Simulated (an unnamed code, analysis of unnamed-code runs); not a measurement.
# Migration in NaAsF6 (R-3): Na_i hop between interstitial places, charge 0

How high is the barrier when Na changes place in NaAsF6 (R-3)? The case: Na_i hop between interstitial places, charge 0, in a cell of 64 host atoms with 1 Na put in.

Calculated with the unnamed code; plane-wave PAW DFT, PBEsol; nudged elastic band between two relaxed defect structures.

### Step 1. Starting point

The cell holds 65 atoms: 9 Na, 8 As and 48 F. Cell: a = 11.316 Å, b = 11.316 Å, c = 11.316 Å, α = 56.8°, β = 56.8°, γ = 56.8°. It derives from NaAsF6 (space group R-3). Nearest the centre at fractional (0.371, 0.371, 0.371): Na65 at 1.03 Å, F22 at 2.13 Å, F39 at 2.13 Å, F16 at 2.13 Å, F4 at 2.80 Å, F3 at 2.80 Å, F5 at 2.80 Å, F12 at 3.02 Å.

The cell's shortest repeat is 10.8 Å.

### Step 2. Relaxation of the start point, charge 0

The ends come first: from an unrelaxed start the top is counted from too high an energy, and the barrier comes out too low. Small random displacements break the symmetry of the ideal sites, so that the defect can distort if it gains by it. The cell holds an odd number of electrons, so the run is spin-polarised with the moment held at 1 μB.

File q0_M1.start/input.yaml:

```yaml
crystal:
  lattice:
    - [5.38043959, 3.10639824, 9.45773351]
    - [-5.38043959, 3.10639824, 9.45773351]
    - [0.0, -6.21279649, 9.45773351]
  atoms:
    - { symbol: Na, position: [0.25, 0.25, 0.25] }
    - { symbol: As, position: [0.0, 0.0, 0.0] }
    - { symbol: F, position: [0.10462548, 0.44788973, 0.34062212] }
    - { symbol: F, position: [0.44788973, 0.34062212, 0.10462548] }
    - { symbol: F, position: [0.34062212, 0.10462548, 0.44788973] }
    - { symbol: F, position: [0.39537452, 0.05211027, 0.15937788] }
    - { symbol: F, position: [0.05211027, 0.15937788, 0.39537452] }
    - { symbol: F, position: [0.15937788, 0.39537452, 0.05211027] }
    - { symbol: Na, position: [0.25, 0.25, 0.75] }
    - { symbol: As, position: [0.0, 0.0, 0.5] }
    - { symbol: F, position: [0.10462548, 0.44788973, 0.84062212] }
    - { symbol: F, position: [0.44788973, 0.34062212, 0.60462548] }
    - { symbol: F, position: [0.34062212, 0.10462548, 0.94788973] }
    - { symbol: F, position: [0.39537452, 0.05211027, 0.65937788] }
    - { symbol: F, position: [0.05211027, 0.15937788, 0.89537452] }
    - { symbol: F, position: [0.15937788, 0.39537452, 0.55211027] }
    - { symbol: Na, position: [0.25, 0.75, 0.25] }
    - { symbol: As, position: [0.0, 0.5, 0.0] }
    - { symbol: F, position: [0.10462548, 0.94788973, 0.34062212] }
    - { symbol: F, position: [0.44788973, 0.84062212, 0.10462548] }
    - { symbol: F, position: [0.34062212, 0.60462548, 0.44788973] }
    - { symbol: F, position: [0.39537452, 0.55211027, 0.15937788] }
    - { symbol: F, position: [0.05211027, 0.65937788, 0.39537452] }
    - { symbol: F, position: [0.15937788, 0.89537452, 0.05211027] }
    - { symbol: Na, position: [0.25, 0.75, 0.75] }
    - { symbol: As, position: [0.0, 0.5, 0.5] }
    - { symbol: F, position: [0.10462548, 0.94788973, 0.84062212] }
    - { symbol: F, position: [0.44788973, 0.84062212, 0.60462548] }
    - { symbol: F, position: [0.34062212, 0.60462548, 0.94788973] }
    - { symbol: F, position: [0.39537452, 0.55211027, 0.65937788] }
    - { symbol: F, position: [0.05211027, 0.65937788, 0.89537452] }
    - { symbol: F, position: [0.15937788, 0.89537452, 0.55211027] }
    - { symbol: Na, position: [0.75, 0.25, 0.25] }
    - { symbol: As, position: [0.5, 0.0, 0.0] }
    - { symbol: F, position: [0.60462548, 0.44788973, 0.34062212] }
    - { symbol: F, position: [0.94788973, 0.34062212, 0.10462548] }
    - { symbol: F, position: [0.84062212, 0.10462548, 0.44788973] }
    - { symbol: F, position: [0.89537452, 0.05211027, 0.15937788] }
    - { symbol: F, position: [0.55211027, 0.15937788, 0.39537452] }
    - { symbol: F, position: [0.65937788, 0.39537452, 0.05211027] }
    - { symbol: Na, position: [0.75, 0.25, 0.75] }
    - { symbol: As, position: [0.5, 0.0, 0.5] }
    - { symbol: F, position: [0.60462548, 0.44788973, 0.84062212] }
    - { symbol: F, position: [0.94788973, 0.34062212, 0.60462548] }
    - { symbol: F, position: [0.84062212, 0.10462548, 0.94788973] }
    - { symbol: F, position: [0.89537452, 0.05211027, 0.65937788] }
    - { symbol: F, position: [0.55211027, 0.15937788, 0.89537452] }
    - { symbol: F, position: [0.65937788, 0.39537452, 0.55211027] }
    - { symbol: Na, position: [0.75, 0.75, 0.25] }
    - { symbol: As, position: [0.5, 0.5, 0.0] }
    - { symbol: F, position: [0.60462548, 0.94788973, 0.34062212] }
    - { symbol: F, position: [0.94788973, 0.84062212, 0.10462548] }
    - { symbol: F, position: [0.84062212, 0.60462548, 0.44788973] }
    - { symbol: F, position: [0.89537452, 0.55211027, 0.15937788] }
    - { symbol: F, position: [0.55211027, 0.65937788, 0.39537452] }
    - { symbol: F, position: [0.65937788, 0.89537452, 0.05211027] }
    - { symbol: Na, position: [0.75, 0.75, 0.75] }
    - { symbol: As, position: [0.5, 0.5, 0.5] }
    - { symbol: F, position: [0.60462548, 0.94788973, 0.84062212] }
    - { symbol: F, position: [0.94788973, 0.84062212, 0.60462548] }
    - { symbol: F, position: [0.84062212, 0.60462548, 0.94788973] }
    - { symbol: F, position: [0.89537452, 0.55211027, 0.65937788] }
    - { symbol: F, position: [0.55211027, 0.65937788, 0.89537452] }
    - { symbol: F, position: [0.65937788, 0.89537452, 0.55211027] }
    - { symbol: Na, position: [0.406992, 0.406992, 0.406992] }
basis:
  ecutwfc: 420
  xc_grid: 2
hamiltonian:
  xc: pbesol
kpoints:
  mp_grid: { grid: [1, 1, 1], shift: [0.25, 0.25, 0.25] }
magnetization:
  spin_polarized: true
  initial_magnetization: 1
  spin_locking: { lock_magnetization: hard }
scf:
  occupations: { method: fixed }
  max_iter: 120
output:
  forces: true
relax:
  f_tol: 0.02
  max_steps: 70
  random_displacement: { amplitude: 0.03, seed: 9655 }
```

Command:

```
> dft run input.yaml --threads 32 --pin off --max-ram 84787MiB --backend cuda --events-out ev --progress --plain --runs-dir out --max-vram 78GiB
```

The program printed:

```text
[...]
Engine: dft, aarch64-unknown-linux-gnu
[...]
Pseudopotential: Na, paw, valence charge 9, recommended cutoff 420 eV (normal), Na.paw
Pseudopotential: As, paw, valence charge 15, recommended cutoff 420 eV (normal), As.paw
Pseudopotential: F, paw, valence charge 7, recommended cutoff 420 eV (normal), F.paw
Functional definition: PBEsol
[...]
Crystal: 65 atoms, lattice volume = 948.447 Å³
Basis set: ecut = 420 eV, 18487 PW (Γ), exchange–correlation on 160×160×160 points (8 copies of the dense FFT grid, shifted against one another)
Bands: 334, of which v1, the nominal top of the filled ones, is band 269 counted from 1 (268 counted from 0)
[...]
k-points: 1
[...]
spin=Collinear: Resta preconditioning applied to the charge; magnetization (m = ρ↑ − ρ↓) channel mixes plain (no charge-response kernel on spin).
SCF iter   2: F=—  HF=-90242.152687 eV  |F-HF|=—  |Δ(HF+E_count)|=    1.77e1  Δρ=3.17e-2 (↑3.02e-2 ↓3.17e-2)  dr2=2.66e1  dr2_m=1.97e-2  M=1.000 μB ∫|m|=1.044 μB  β_m=0.53  ethr=3.10e-3  ⟨swp⟩=2.0  Hψ [...]
[...]
SCF iter  11: F=-90227.858472 eV  HF=-90227.858470 eV  |F-HF|=1.86e-6  |Δ(HF+E_count)|=   7.90e-6  Δρ=4.83e-6 (↑4.83e-6 ↓4.55e-6)  dr2=6.80e-7  dr2_m=4.40e-9  M=1.000 μB ∫|m|=1.064 μB  ethr=1.78e-9  ⟨ [...]
SCF 1 converged in 11 iterations: F = -90227.858472 eV  dr2 = 6.80e-7
[...]
relax step   1: F+E_penalty+E_count = -90227.85847192 eV  Δ(F+E_penalty+E_count) = +0.000e0 eV  max|allowed force component| = 2.513e0 eV/Å  Δτ_max = 0.0000 Å  (11 SCF iters, dr2 threshold 1.00e-5 eV, [...]
[...]
SCF 2 converged in 6 iterations: F = -90228.625662 eV  dr2 = 3.22e-5
[...]
SCF 9 converged in 8 iterations: F = -90229.379145 eV  dr2 = 1.12e-8
[...]
SCF 12 converged in 7 iterations: F = -90229.382654 eV  dr2 = 4.14e-8
[...]
SCF converged after 7 iterations
[...]
```

The job ended after 9.8 s (1 × NVIDIA GB200 with 32 threads of Arm Neoverse V2, shared host; peak memory 1.4 GiB; 41 s of CPU time).

The steps of the relaxation:

| step | energy less that of the first step (eV) | largest force component (eV/Å) |
| --- | --- | --- |
| 1 | 0.0000 | 2.5127 |
| 2 | -0.7672 | 1.4162 |
| 3 | -1.2304 | 0.3594 |
| 4 | -1.3564 | 0.2757 |
| 5 | -1.4196 | 0.2624 |
| 6 | -1.4693 | 0.1874 |
| 7 | -1.4855 | 0.2700 |
| 8 | -1.5168 | 0.0708 |
| 9 | -1.5207 | 0.0285 |
| 10 | -1.5234 | 0.0260 |
| 11 | -1.5227 | 0.0923 |
| 12 | -1.5242 | 0.0090 |

Relaxation step 11 was tried and not accepted.

The atoms that moved most (Å, from the sites as typed, ahead of the random displacement):

| atom | dx | dy | dz | length |
| --- | --- | --- | --- | --- |
| Na65 | 0.000 | 0.002 | -0.370 | 0.370 |
| F12 | -0.001 | -0.095 | -0.240 | 0.258 |
| F21 | -0.082 | 0.049 | -0.240 | 0.258 |
| F35 | 0.083 | 0.047 | -0.238 | 0.257 |
| Na17 | -0.178 | 0.088 | 0.145 | 0.246 |
| Na33 | 0.166 | 0.108 | 0.146 | 0.246 |
| Na9 | 0.011 | -0.197 | 0.144 | 0.244 |
| F19 | -0.178 | 0.067 | 0.035 | 0.193 |

Neighbours of Na65 at the end:

| atom | distance (Å) |
| --- | --- |
| F22 | 2.307 |
| F39 | 2.307 |
| F16 | 2.307 |
| F21 | 2.322 |
| F12 | 2.322 |
| F35 | 2.322 |
| As58 | 2.986 |
| F4 | 3.227 |
| F5 | 3.229 |
| F40 | 3.229 |
| F3 | 3.231 |
| F23 | 3.235 |
| F14 | 3.235 |

Read from the output:

| Property | Result |
| --- | --- |
| free energy | -90229.3827 eV |
| total moment | 1 μB |
| integral of the absolute spin density | 1.051 μB |
| spin contamination | 4.76e-4 |
| r.m.s. move of the farther half of the atoms | 0.1053 Å |
| largest move from the ideal geometry of this structure, a common shift of the far atoms taken out | 0.3775 Å |

The relaxation gained 1.524 eV and ended with a largest force component of 0.009 eV/Å.

### Step 3. Relaxation of the end point, charge 0

The end point is relaxed in the same cell and settings, so that the two energies compare. Atoms more than 3.2 Å from the middle of the hop start where the first relaxation left them, the nearer ones on or close to their ideal places, with small random displacements.

File q0_M1.end/input.yaml:

```yaml
crystal:
  lattice:
    - [5.38043959, 3.10639824, 9.45773351]
    - [-5.38043959, 3.10639824, 9.45773351]
    - [0.0, -6.21279649, 9.45773351]
  atoms:
    - { symbol: Na, position: [0.24479276, 0.24486322, 0.24486984] }
    - { symbol: As, position: [-0.00169649, -0.00177511, -0.00173857] }
    - { symbol: F, position: [0.10462548, 0.44788973, 0.34062212] }
    - { symbol: F, position: [0.44788973, 0.34062212, 0.10462548] }
    - { symbol: F, position: [0.34062212, 0.10462548, 0.44788973] }
[... 6 atom lines left out ...]
    - { symbol: F, position: [0.44788973, 0.34062212, 0.60462548] }
[... 1 atom line left out ...]
    - { symbol: F, position: [0.39609519, 0.06314572, 0.64812477] }
[... 1 atom line left out ...]
    - { symbol: F, position: [0.15937788, 0.39537452, 0.55211027] }
[... 4 atom lines left out ...]
    - { symbol: F, position: [0.34062212, 0.60462548, 0.44788973] }
    - { symbol: F, position: [0.39537452, 0.55211027, 0.15937788] }
[... 12 atom lines left out ...]
    - { symbol: F, position: [0.60462548, 0.44788973, 0.34062212] }
[... 3 atom lines left out ...]
    - { symbol: F, position: [0.55211027, 0.15937788, 0.39537452] }
    - { symbol: F, position: [0.64794324, 0.3961604, 0.06341263] }
[... 24 atom lines left out ...]
    - { symbol: Na, position: [0.3344, 0.3344, 0.3344] }
basis:
  ecutwfc: 420
  xc_grid: 2
hamiltonian:
  xc: pbesol
kpoints:
  mp_grid: { grid: [1, 1, 1], shift: [0.25, 0.25, 0.25] }
magnetization:
  spin_polarized: true
  initial_magnetization: 1
  spin_locking: { lock_magnetization: hard }
scf:
  occupations: { method: fixed }
  max_iter: 120
output:
  forces: true
relax:
  f_tol: 0.02
  max_steps: 70
  random_displacement: { amplitude: 0.01, seed: 9655 }
```

The program printed:

```text
[... repeated set-up lines and file paths are left out, and long positions are rounded to six places ...]
[...]
Crystal: 65 atoms, lattice volume = 948.447 Å³
Basis set: ecut = 420 eV, 18487 PW (Γ), exchange–correlation on 160×160×160 points (8 copies of the dense FFT grid, shifted against one another)
Bands: 334, of which v1, the nominal top of the filled ones, is band 269 counted from 1 (268 counted from 0)
[...]
k-points: 1
[...]
SCF 1 converged in 11 iterations: F = -90227.900156 eV  dr2 = 7.82e-7
[...]
relax step   1: F+E_penalty+E_count = -90227.90015639 eV  Δ(F+E_penalty+E_count) = +0.000e0 eV  max|allowed force component| = 2.335e0 eV/Å  Δτ_max = 0.0000 Å  (11 SCF iters, dr2 threshold 1.00e-5 eV, [...]
[...]
relax step   9: F+E_penalty+E_count = -90229.18982146 eV  Δ(F+E_penalty+E_count) = -5.300e-3 eV  max|allowed force component| = 7.238e-2 eV/Å  Δτ_max = 0.0291 Å  (9 SCF iters, dr2 threshold 4.49e-7 eV [...]
[...]
relax step  18: F+E_penalty+E_count = -90229.32132939 eV  Δ(F+E_penalty+E_count) = -7.940e-4 eV  max|allowed force component| = 1.665e-2 eV/Å  Δτ_max = 0.0172 Å  (7 SCF iters, accepted)
[...]
```

It took 17 s on 1 × NVIDIA GB200 with 32 threads; peak memory 1.4 GiB; 65 s of CPU time.

Step by step:

| step | energy less that of the first step (eV) | largest force component (eV/Å) |
| --- | --- | --- |
| 1 | 0.0000 | 2.3349 |
| 2 | -0.6062 | 1.7870 |
| 3 | -1.0639 | 0.5487 |
| 4 | -1.1847 | 0.2889 |
| 5 | -1.2474 | 0.1098 |
| 6 | -1.2613 | 0.1766 |
| 7 | -1.2804 | 0.1098 |
| 8 | -1.2844 | 0.0482 |
| 9 | -1.2897 | 0.0724 |
| 10 | -1.3170 | 0.5884 |
| 11 | -1.3612 | 0.2426 |
| 12 | -1.3910 | 0.2640 |
| 13 | -1.3980 | 0.1384 |
| 14 | -1.3764 | 0.2548 |
| 15 | -1.4139 | 0.0778 |
| 16 | -1.4182 | 0.0441 |
| 17 | -1.4204 | 0.0248 |
| 18 | -1.4212 | 0.0167 |

Relaxation step 14 was tried and not accepted.

The atoms that moved most (Å, from the sites as typed, ahead of the random displacement):

| atom | dx | dy | dz | length |
| --- | --- | --- | --- | --- |
| Na65 | -0.142 | -0.026 | 0.912 | 0.923 |
| F3 | 0.298 | 0.075 | 0.156 | 0.345 |
| F16 | 0.108 | -0.218 | 0.200 | 0.315 |
| F21 | 0.086 | 0.071 | -0.222 | 0.248 |
| F55 | 0.120 | -0.015 | -0.212 | 0.244 |
| F4 | -0.103 | -0.083 | 0.198 | 0.238 |
| F62 | -0.079 | -0.219 | -0.048 | 0.238 |
| F35 | 0.116 | -0.083 | -0.188 | 0.236 |

Neighbours of Na65 at the end:

| atom | distance (Å) |
| --- | --- |
| F16 | 2.173 |
| F22 | 2.291 |
| F3 | 2.301 |
| F39 | 2.342 |
| F4 | 2.549 |
| F5 | 2.613 |
| F21 | 2.829 |
| F35 | 3.018 |
| F12 | 3.054 |

Read from the output:

* free energy: -90229.3213 eV
* total moment: 1 μB
* integral of the absolute spin density: 1.049 μB
* spin contamination: 4.60e-4
* r.m.s. move of the farther half of the atoms: 0.1228 Å
* largest move from the ideal geometry of this structure, a common shift of the far atoms taken out: 0.9436 Å

The relaxation gained 1.421 eV and ended with a largest force component of 0.017 eV/Å. The end lies 0.061 eV above the start.

(Part 1 of 3 ends here.)

[Logs are printed without paths, hosts, clocks, repeated set-up lines and the standing remarks that a program may print on its own settings, such as how far it seeks lower states.]

[Hosts, paths, dates, database ids (printed as entryN), source tags and the programs' standing remarks are cut or masked in the printed files.]
